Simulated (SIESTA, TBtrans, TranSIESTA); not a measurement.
# Transport through 2 layers of 2H-MoS2 between Mg(111) leads, the lead typed as fcc, part 2 of 5

A study of how the conductance of 2 layers of 2H-MoS2 between Mg(111) leads, the lead typed as fcc changes with the level of theory. The current runs along the third cell vector; the first and last atoms are layers of the leads.

SIESTA 5.4.2, TranSIESTA 5.4.2 and TBtrans 5.4.2; PBE, numerical atomic orbitals (DZP), PseudoDojo norm-conserving files converted to PSML; other levels are named step by step (the session's first sound run).

So far. Step 2 (Bulk run of the lead): SIESTA lists orbital radii in bohr. The longest on the lead's atoms, 7.12 bohr, is 3.77 Å, so two such orbitals overlap up to 7.54 Å; the nearest atoms of layers two apart are 10.60 Å apart. The projectors of the pseudopotentials let the Hamiltonian reach a little farther than the overlap.

## (3) Self-consistent junction, 0 V, case PBE, DZP

This step: PBE, numerical atomic orbitals (DZP), PseudoDojo norm-conserving files converted to PSML; open system by non-equilibrium Green functions (TranSIESTA 5.4.2).

The scattering region is made self-consistent with the leads attached; the density comes from a contour in the complex plane, and the charge is free to flow in or out.

File DEV.fdf:

```
SystemLabel DEV
NumberOfAtoms 19
NumberOfSpecies 3
%block ChemicalSpeciesLabel
  1 12 Mg
  2 16 S
  3 42 Mo
%endblock ChemicalSpeciesLabel
LatticeConstant 1.0 Ang
%block LatticeVectors
  3.196123 0.000000 0.000000
  1.598061 2.767923 0.000000
  0.000000 0.000000 46.155479
%endblock LatticeVectors
AtomicCoordinatesFormat Ang
%block AtomicCoordinatesAndAtomicSpecies
  0.000000 0.000000 1.304812 1
  1.598061 0.922641 3.914435 1
  3.196123 1.845282 6.524058 1
  0.000000 0.000000 9.133681 1
  1.598061 0.922641 11.743304 1
  3.196123 1.845282 14.352928 1
  0.000000 0.000000 17.152928 2
  1.598061 0.922641 18.712928 3
  0.000000 0.000000 20.272928 2
  1.598061 0.922641 23.272928 2
  0.000000 0.000000 24.832928 3
  1.598061 0.922641 26.392928 2
  3.196123 1.845282 29.192928 1
  0.000000 0.000000 31.802551 1
  1.598061 0.922641 34.412174 1
  3.196123 1.845282 37.021797 1
  0.000000 0.000000 39.631421 1
  1.598061 0.922641 42.241044 1
  3.196123 1.845282 44.850667 1
%endblock AtomicCoordinatesAndAtomicSpecies
XC.Functional GGA
XC.Authors PBE
PAO.BasisSize DZP
PAO.EnergyShift 0.01 Ry
PAO.SplitNorm 0.15
Mesh.Cutoff 300 Ry
ElectronicTemperature 300 K
Spin non-polarized
MaxSCFIterations 200
SCF.MustConverge true
SCF.DM.Tolerance 0.002
SCF.H.Tolerance 0.03 eV
TS.SCF.DM.Tolerance 0.0001
TS.SCF.H.Tolerance 2.205e-04 Ry
SCF.Mixer.Method Pulay
SCF.Mixer.Weight 0.05
SCF.Mixer.History 10
WriteMullikenPop 1
%block kgrid.MonkhorstPack
  8 0 0 0.0
  0 8 0 0.0
  0 0 2 0.0
%endblock kgrid.MonkhorstPack
%block TS.Elecs
  Left
  Right
%endblock TS.Elecs
%block TS.Elec.Left
  HS ELEC.TSHS
  DM-init bulk
  chemical-potential Left
  semi-inf-direction -A3
  electrode-position 1
  bulk true
  Eta 0.0001 eV
  Out-of-core true
  tbt.Out-of-core false
%endblock TS.Elec.Left
%block TS.Elec.Right
  HS ELEC.TSHS
  DM-init bulk
  chemical-potential Right
  semi-inf-direction +A3
  electrode-position end -1
  bulk true
  Eta 0.0001 eV
  Out-of-core true
  tbt.Out-of-core false
%endblock TS.Elec.Right
%block TS.ChemPots
  Left
  Right
%endblock TS.ChemPots
%block TS.ChemPot.Left
  mu V/2
  contour.eq
    begin
      C-Left
      T-Left
    end
%endblock TS.ChemPot.Left
%block TS.Contour.C-Left
  part circle
  from -100.0 eV + V/2 to -10 kT + V/2
  points 40
  method g-legendre
%endblock TS.Contour.C-Left
%block TS.Contour.T-Left
  part tail
  from prev to inf
  points 10
  method g-fermi
%endblock TS.Contour.T-Left
%block TS.ChemPot.Right
  mu -V/2
  contour.eq
    begin
      C-Right
      T-Right
    end
%endblock TS.ChemPot.Right
%block TS.Contour.C-Right
  part circle
  from -100.0 eV - V/2 to -10 kT - V/2
  points 40
  method g-legendre
%endblock TS.Contour.C-Right
%block TS.Contour.T-Right
  part tail
  from prev to inf
  points 10
  method g-fermi
%endblock TS.Contour.T-Right
TS.Elecs.Neglect.Principal true
TS.Contours.Eq.Pole 2.5 eV
%block TS.Contours.nEq
  neq
%endblock TS.Contours.nEq
%block TS.Contour.nEq.neq
  part line
  from -|V|/2 - 5 kT to |V|/2 + 5 kT
  delta 0.02 eV
  method mid-rule
%endblock TS.Contour.nEq.neq
Diag.ParallelOverK true
SaveElectrostaticPotential true
DM.UseSaveDM true
SolutionMethod transiesta
TS.Voltage 0 eV
TS.SCF.dQ.Converge false
TS.Contours.nEq.Eta 0.005 eV
```

Command:

```
> OMP_NUM_THREADS=1 mpirun -n 4 siesta DEV.fdf > dzp.scf0.out
```

Log:

```text
[set-up: chosen lines alone; mixer, timer, moment and ruler lines and repeats of a warning are left out throughout]
                           *  WELCOME TO SIESTA  *
reinit: Reading from file DEV.fdf
reinit: System Label: DEV
Semicore shell(s) with  8 electrons included in the valence for Mg
Semicore shell(s) with  8 electrons included in the valence for Mo
# WARNING: This information might be incomplete!
siesta: System type = bulk
initatomlists: Number of atoms, orbitals, and projectors:     19   207   212
redata: Spin configuration                          = none
redata: Mesh Cutoff                                 =   300.0000 Ry
redata: Max. number of SCF Iter                     =      200
Total number of electrons:   182.000000
siesta: k-grid: Number of k-points = 77
Electrode: Left has very few k-points in the semi-infinite direction, at least 20 is recommended.
ts: Voltage                                         =    0.0000 Volts
ts: Electronic temperature                          =  300.000000 K
ts: Solution method                                 =    BTD
ts:           >> Electrodes <<
ts: >> Left
ts:   Semi-infinite direction for electrode         = negative wrt. E3
ts:   Chemical shift                                =    0.000000 eV
ts:   Electronic temperature                        =  300.000000 K
ts:   Bulk H, S in electrode region                 =    T
ts: >> Right
ts:   Semi-infinite direction for electrode         = positive wrt. E3
ts:   Chemical shift                                =    0.000000 eV
ts:   Electronic temperature                        =  300.000000 K
ts:   Bulk H, S in electrode region                 =    T
ts:            >> Residual contour <<
ts:    Number of poles                              =   16
ts:          >> Equilibrium contour <<
 Left principal cell is perfect!
 Right principal cell is perfect!
Attempting to read DM, EDM from TSDE file... Failed...
Attempting to read DM from file... Failed...
transiesta: Initialization run using siesta
InitMesh: MESH = 30 x 30 x 486 = 437400
InitMesh: Mesh cutoff (required, used) =   300.000   306.428 Ry
[...]
iscf     Eharris(eV)        E_KS(eV)     FreeEng(eV)     dDmax    Ef(eV) dHmax(eV)
   scf:    1   -25812.698281   -25964.976191   -25964.990423  0.778350 -2.754790121.370520
   scf:    2   -17817.798260   -23470.937304   -23470.968285  1.150773 -5.292562967.903913
   scf:    3   -25660.259077   -26002.230735   -26002.239939  1.058607 -2.730641 73.986605
   scf:    4   -26020.173204   -26011.923949   -26011.932441  0.083215 -2.876408 55.326455
   scf:    5   -25972.988012   -26014.078157   -26014.111686  0.187810 -3.161839 63.644052
   scf:    6   -25995.176814   -26021.310960   -26021.320395  0.194568 -3.002916 43.746150
   scf:    7   -26019.018748   -26020.351501   -26020.360905  0.029463 -3.002863 48.421204
   scf:    8   -25906.233865   -25996.115065   -25996.145629  0.230370 -3.301555 96.143029
   scf:    9   -25991.324044   -26023.038380   -26023.047947  0.274779 -3.178635 38.263112
   scf:   10   -26022.177138   -26022.636200   -26022.645838  0.028117 -3.236292 39.935364
   scf:   11   -26027.366120   -26027.347005   -26027.358445  0.092404 -3.379345  6.262267
   scf:   12   -26027.678800   -26027.662024   -26027.673945  0.037504 -3.437787  1.186249
   scf:   13   -26027.667131   -26027.667954   -26027.680102  0.007483 -3.462095  0.955694
   scf:   14   -26027.686032   -26027.680897   -26027.693157  0.013872 -3.504163  0.999676
   scf:   15   -26027.640431   -26027.666366   -26027.678962  0.005650 -3.524442  2.692373
   scf:   16   -26027.697107   -26027.684562   -26027.696946  0.002781 -3.529376  1.388818
   scf:   17   -26027.689970   -26027.691534   -26027.703644  0.004212 -3.530719  0.350454
   scf:   18   -26027.689282   -26027.690984   -26027.703021  0.002710 -3.536743  0.812403
   scf:   19   -26027.693944   -26027.692927   -26027.705018  0.001965 -3.538718  0.262024
   scf:   20   -26027.693422   -26027.693342   -26027.705435  0.002097 -3.539586  0.085823
   scf:   21   -26027.693600   -26027.693498   -26027.705554  0.000772 -3.540720  0.017407
SCF Convergence by DM+H criterion
max |DM_out - DM_in|         :     0.0007718983
max |H_out - H_in|      (eV) :     0.0174074477
SCF cycle converged after 21 iterations
[...]
*  WELCOME TO TRANSIESTA  *
[...]
transiesta: Initializing bulk DM in electrodes.
[...]
transiesta: Charge distribution, target =    182.00000
Total charge                  [Q]  :    181.98355
Device                        [D]  :    121.71866
Left                          [E1] :    29.72224
Left                 / device [C1] :     0.26783
Right                         [E2] :    29.72224
Right                / device [C2] :     0.27481
Other                         [O]  :      0.27776
Excess charge                [dQ]  : -1.64523E-02
ts-q:         D        E1        C1        E2        C2         dQ
ts-q:   121.631    29.722     0.212    29.722     0.281 -0.154E+00
[...]
iscf     Eharris(eV)        E_KS(eV)     FreeEng(eV)     dDmax    Ef(eV) dHmax(eV)
ts-scf:    1   -28608.751417   -28609.840163   -28609.840163  0.030890 -3.540720  4.602409
[... further lines left out ...]
ts-q:   121.731    29.722     0.270    29.722     0.278  0.194E-02
ts-scf:    7   -28610.663184   -28610.738569   -28610.738569  0.002618 -3.540720  0.120475
ts-q:   121.731    29.722     0.272    29.722     0.278  0.282E-02
ts-scf:    8   -28610.755253   -28610.746733   -28610.746733  0.001359 -3.540720  0.179316
ts-q:   121.732    29.722     0.272    29.722     0.277  0.302E-02
ts-scf:    9   -28610.733537   -28610.740088   -28610.740088  0.001215 -3.540720  0.181665
ts-q:   121.733    29.722     0.269    29.722     0.275 -0.131E-02
ts-scf:   10   -28610.649519   -28610.696179   -28610.696179  0.002017 -3.540720  0.030828
ts-q:   121.734    29.722     0.273    29.722     0.277  0.697E-02
ts-scf:   11   -28610.823742   -28610.757938   -28610.757938  0.002648 -3.540720  0.341404
ts-q:   121.733    29.722     0.268    29.722     0.276 -0.123E-02
ts-scf:   12   -28610.624553   -28610.694144   -28610.694144  0.002926 -3.540720  0.048130
ts-q:   121.733    29.722     0.268    29.722     0.277  0.170E-03
ts-scf:   13   -28610.716967   -28610.705189   -28610.705189  0.000388 -3.540720  0.007981
ts-q:   121.733    29.722     0.268    29.722     0.277  0.257E-03
ts-scf:   14   -28610.708990   -28610.707067   -28610.707067  0.000255 -3.540720  0.010171
ts-q:   121.733    29.722     0.268    29.722     0.277  0.274E-03
ts-scf:   15   -28610.709157   -28610.708107   -28610.708107  0.000050 -3.540720  0.009767
ts-q:   121.733    29.722     0.269    29.722     0.277  0.250E-03
ts-scf:   16   -28610.709739   -28610.708930   -28610.708930  0.000082 -3.540720  0.006007
ts-q:   121.733    29.722     0.269    29.722     0.277  0.304E-03
ts-scf:   17   -28610.710976   -28610.709939   -28610.709939  0.000047 -3.540720  0.005068
ts-q:   121.733    29.722     0.269    29.722     0.277  0.328E-03
ts-scf:   18   -28610.711052   -28610.710489   -28610.710489  0.000059 -3.540720  0.002846
SCF Convergence by DM+H criterion
max |DM_out - DM_in|         :     0.0000585542
max |H_out - H_in|      (eV) :     0.0028460670
     Q(TS) - Q(dev)          :     0.0003276356
SCF cycle converged after 18 iterations
[...]
siesta: E_KS(eV) =           -26027.7080
[...]
Max    0.647079    constrained
[...]
Max    0.647079    constrained
[...]
transiesta: Charge distribution, target =    182.00000
Total charge                  [Q]  :    182.00033
Device                        [D]  :    121.73260
Left                          [E1] :    29.72224
Left                 / device [C1] :     0.26876
Right                         [E2] :    29.72224
Right                / device [C2] :     0.27673
Other                         [O]  :      0.27776
Excess charge                [dQ]  :  3.27636E-04
[...]
siesta: Final energy (eV):
siesta:  Band Struct. =   -7005.990090
siesta:       Kinetic =   13588.899476
siesta:       Hartree =    9771.740874
siesta:         Edftu =       0.000000
siesta:       Eso     =       0.000000
siesta:    Ext. field =       0.000000
siesta:         Exch. =   -3471.212278
siesta:         Corr. =    -230.814358
siesta:     Bulk bias =       0.000000
siesta:   Exch.-corr. =   -3702.026636
siesta:  Ion-electron =  -35595.339739
siesta:       Ion-ion =  -10090.982021
siesta:       Ekinion =       0.000000
siesta: D3 dispersion =       0.000000
siesta:         Total =  -26027.708045
ts:         E-dN  =       0.000000
ts:     Band Stru =   -4285.440202
ts:       Kinetic =    8070.864567
ts:      Ion-elec =  -32660.307273
ts:         Total =  -28610.710489
siesta:         Fermi =      -3.540720
siesta: Atomic forces (eV/Ang):
siesta:      1    0.000000    0.000000    0.092460
siesta:      2   -0.000002   -0.000002   -0.081579
siesta:      3    0.000017    0.000011   -0.000938
siesta:      4   -0.000009   -0.000005   -0.034316
siesta:      5    0.000006    0.000002    0.068060
siesta:      6    0.000069    0.000046    0.028748
siesta:      7    0.000019    0.000011   -0.635455
siesta:      8   -0.000045   -0.000027    0.267630
siesta:      9    0.000016    0.000010    0.201962
siesta:     10   -0.000042   -0.000030   -0.222459
siesta:     11    0.000092    0.000063   -0.266362
siesta:     12   -0.000043   -0.000032    0.647079
siesta:     13   -0.000064   -0.000035   -0.153627
siesta:     14   -0.000004   -0.000002    0.076818
siesta:     15    0.000010    0.000005   -0.090581
siesta:     16    0.000001    0.000002    0.108323
siesta:     17   -0.000020   -0.000012   -0.067896
siesta:     18    0.000005    0.000002    0.097897
siesta:     19   -0.000002   -0.000000   -0.092622
siesta: ----------------------------------------
siesta:    Tot    0.000003    0.000008   -0.056859
[...]
WARNING: BASIS_ENTHALPY and BASIS_HARRIS_ENTHALPY files are deprecated. They will be removed in future releases.
[...]
Mulliken Atomic Populations:
Atom #   charge [q] valence [e]  Species
     1     0.000000   10.000000  Mg
     2    -0.000017   10.000017  Mg
     3     0.004518    9.995482  Mg
     4    -0.010213   10.010213  Mg
     5     0.016787    9.983213  Mg
     6    -0.048493   10.048493  Mg
     7     0.104535    5.895465  S
     8    -0.148527   14.148527  Mo
     9     0.081168    5.918832  S
    10     0.081191    5.918809  S
    11    -0.148653   14.148653  Mo
    12     0.104637    5.895363  S
    13    -0.048424   10.048424  Mg
    14     0.015801    9.984199  Mg
    15     0.000760    9.999240  Mg
    16    -0.005914   10.005914  Mg
    17     0.000390    9.999610  Mg
    18     0.000126    9.999874  Mg
    19     0.000000   10.000000  Mg
--------------------
 Total    -0.000328
[...]
Job completed
Job completed
```

Run time: 61 s. Hardware: 4 MPI ranks of Arm Neoverse V1, shared host; peak memory 0.88 GiB.

Numbers from this step:

```
orbitals                         : 207
excess charge of the open region : 3.28e-4 e
```

The open region is not held to a fixed charge; it ends 3.3e-4 electron over neutrality, which is small.

## (4) T(E) at 0 V, case PBE, DZP

This step: PBE, numerical atomic orbitals (DZP), PseudoDojo norm-conserving files converted to PSML; open system by non-equilibrium Green functions (TBtrans 5.4.2).

With the Hamiltonian fixed, the transmission follows on an energy grid along the real axis; no further self-consistency is needed.

File TBT.fdf:

```
TS.Voltage 0 eV
%block TBT.k
  16 0 0 0.0
  0 16 0 0.0
  0 0 1 0.0
%endblock TBT.k
%block TBT.Contour.line
  from -1.02 eV to 1.02 eV
  delta 0.04 eV
  method mid-rule
%endblock TBT.Contour.line
TBT.T.Bulk true
TBT.DOS.Gf true
TBT.T.Eig 0
TBT.Elecs.Eta 0.0001 eV
%include DEV.fdf
```

Command:

```
> OMP_NUM_THREADS=1 mpirun -n 4 tbtrans TBT.fdf > dzp.tbt0.out
```

Log:

```text
[set-up: chosen lines alone; mixer, timer, moment and ruler lines and repeats of a warning are left out throughout]
                           *  WELCOME TO TBtrans  *
reinit: Reading from file TBT.fdf
reinit: System Label: DEV
tbt: Number of transport k-points = 130
tbt: Electronic temperature (reference)             =  300.0000 K
tbt: No applied bias
tbt:           >> Electrodes <<
tbt: >> Left
tbt:   Chemical shift                               =    0.000000 eV
tbt:   Electronic temperature                       =  300.000000 K
tbt:   Electrode self-energy imaginary Eta          =  0.1000E-03 eV
tbt: >> Right
tbt:   Chemical shift                               =    0.000000 eV
tbt:   Electronic temperature                       =  300.000000 K
tbt:   Electrode self-energy imaginary Eta          =  0.1000E-03 eV
ts:              >> TBtrans contour <<
 Left principal cell is perfect!
 Right principal cell is perfect!
Region (13): [A]-device
  [ 4 -- 16 ]
  [ 1 -- 3 ]
  [ 4 -- 5 ]
  [ 17 -- 19 ]
  [ 15 -- 16 ]
Region (6): [TRI] device region
tbt: [memory] sum of electrode and sparse: 2.338 MB
tbt: Estimated file size of DEV.TBT.nc: 5.319 MB
[...]
Currents (ensure entire Fermi function window):
Left -> Right, V [V] / I [A]:  0.00000     V /  0.00000     A
Left -> Right, V [V] / P [W]:  0.00000     V /  0.00000     W
```

Wall time 10 s (4 MPI ranks); peak memory 0.16 GiB.

Numbers from this step:

```yaml
transmission_at_the_fermi_level: 0.02249
open_channels_of_the_lead: 1.116
conductance: 0.02416 G₀
conductance_per_area: 2.12e13 S/m²
thermopower: -57.87 μV/K
```

One spin. Transmission against energy, zero at the Fermi level:

```csv
energy (eV),transmission
-1.000,0.0160
-0.960,0.00795
-0.880,0.00261
-0.840,0.00186
-0.800,0.00154
-0.720,0.00142
-0.680,0.00151
-0.640,0.00163
-0.560,0.00200
-0.520,0.00224
-0.440,0.00284
-0.400,0.00326
-0.360,0.00374
-0.280,0.00440
-0.240,0.00523
-0.200,0.00648
-0.120,0.00937
-0.080,0.0123
-0.040,0.0165
0.000,0.0225
0.040,0.0310
0.080,0.0424
0.120,0.0583
0.200,0.0915
0.240,0.121
0.280,0.142
0.360,0.227
0.400,0.234
0.440,0.266
0.520,0.386
0.560,0.426
0.640,0.454
0.680,0.377
0.720,0.332
0.800,0.270
0.840,0.304
0.880,0.436
0.960,0.471
1.000,0.437
```

At the mean Fermi level; k in fractions of b1, b2. Transmission by k, the first 40 of 130 rows:

```csv
k1,k2,weight,t
-0.4375,-2.68e-17,0.007812,4.91e-5
-0.375,-2.27e-17,0.007812,0.001503
-0.3125,-3.64e-17,0.007812,0.01733
-0.25,-9.27e-18,0.007812,0.005812
-0.1875,-1.14e-17,0.007812,0.01086
-0.125,-4.63e-18,0.007812,6.59e-4
-0.0625,-2.32e-18,0.007812,6.50e-6
0,0,0.003906,3.27e-7
0.5,1.85e-17,0.003906,6.42e-6
-0.4375,0.0625,0.007812,4.64e-6
-0.375,0.0625,0.007812,8.14e-4
-0.3125,0.0625,0.007812,0.01526
-0.25,0.0625,0.007812,1.71e-5
-0.1875,0.0625,0.007812,0.01862
-0.125,0.0625,0.007812,0.005899
-0.0625,0.0625,0.007812,1.50e-4
0,0.0625,0.007812,6.50e-6
0.0625,0.0625,0.007812,6.50e-6
0.125,0.0625,0.007812,1.50e-4
0.1875,0.0625,0.007812,0.0059
0.25,0.0625,0.007812,0.01863
0.3125,0.0625,0.007812,1.71e-5
0.375,0.0625,0.007812,0.01527
0.4375,0.0625,0.007812,8.15e-4
0.5,0.0625,0.007812,4.64e-6
-0.4375,0.125,0.007812,1.27e-5
-0.375,0.125,0.007812,5.10e-4
-0.3125,0.125,0.007812,0.01626
-0.25,0.125,0.007812,0.1493
-0.1875,0.125,0.007812,2.58e-8
-0.125,0.125,0.007812,0.02141
-0.0625,0.125,0.007812,0.005899
0,0.125,0.007812,6.59e-4
0.0625,0.125,0.007812,1.50e-4
0.125,0.125,0.007812,6.59e-4
0.1875,0.125,0.007812,0.005901
0.25,0.125,0.007812,0.02142
0.3125,0.125,0.007812,2.58e-8
0.375,0.125,0.007812,0.1494
0.4375,0.125,0.007812,0.01627
```

Mulliken DOS an atom, one spin over height of the atomic layer and energy from the Fermi level.

Ten even steps from '0' (0.01 states/eV) to '9' (1.70 states/eV), each cell a mean:
```
1112911921111
1112922921111
1111411411111
1111811811111
1111611611111
1110400401111
1110300301111
1110200201111
1110200201111
1110100101111
1110000001111
1110000001111
0110000001111
0110000001111
1110000001111
1110000001111
1110000001111
1110000001110
1110000001110
1110000001110
1110000001111
1110000001111
```
Columns: height of the atomic layer (Å) from 9.13 to 37.0 (not evenly spaced); rows upwards: energy from the Fermi level (eV) from -1 to 1.

One spin. Open channels of the lead against energy, zero at the Fermi level:

```csv
energy (eV),open channels of the lead
-1.000,1.01
-0.920,1.03
-0.880,1.03
-0.800,1.03
-0.720,1.03
-0.640,1.01
-0.600,1.06
-0.520,1.08
-0.440,1.11
-0.360,1.11
-0.320,1.15
-0.240,1.15
-0.160,1.14
-0.120,1.09
-0.040,1.07
0.000,1.12
0.040,1.12
0.120,1.07
0.160,1.07
0.240,1.14
0.320,1.14
0.360,1.14
0.440,1.000
0.520,1.05
0.600,1.07
0.640,1.02
0.720,1.02
0.800,1.09
0.880,1.09
0.920,1.14
1.000,1.05
```

One spin; device region. The density of states, device by energy, zero at the Fermi level; read off at these points:

```csv
energy (eV),"density of states, device (states/eV)"
-1.000,2.54
-0.920,1.59
-0.800,1.47
-0.720,1.45
-0.600,1.47
-0.520,1.52
-0.440,1.53
-0.320,1.51
-0.240,1.48
-0.160,1.50
-0.040,1.66
0.000,1.80
0.040,1.94
0.160,2.53
0.240,2.65
0.320,2.90
0.440,3.10
0.520,3.72
0.600,3.95
0.680,7.00
0.720,3.97
0.800,4.01
0.880,8.31
0.920,5.97
0.960,6.60
1.000,5.74
```

The conductance is 0.0242 G0. The thermopower is negative, since T(E) rises through the Fermi level. By hand: With G0 = 2e²/h = 77.48 µS, G = 0.0242 × 77.48 µS = 1.87 µS, a resistance of 534 kΩ a cell. Mott's formula S = −(π²k²T/3e) d ln T/dE has the factor 7.33 µV/K × eV at 300 K; T(−0.05 eV) = 0.01542 and T(+0.05 eV) = 0.03381 give a slope of 7.85 per eV and S ≈ -57.5 µV/K, against -57.9 from the full integral. Per area that is a resistance of 0.0473 Ω µm². The largest transmission lies at k = (0.38, 0.19), 0.33.

(Continued in part 3 of 5.)

[Logs are printed without paths, hosts, clocks, repeated set-up lines and the standing remarks that a program may print on its own settings, such as how far it seeks lower states.]

[Hosts, paths, dates, database ids (printed as entryN), source tags and the programs' standing remarks are cut or masked in the printed files.]

[The hand estimate by Mott's formula is printed only where it lies within 25 % of the full integral.]
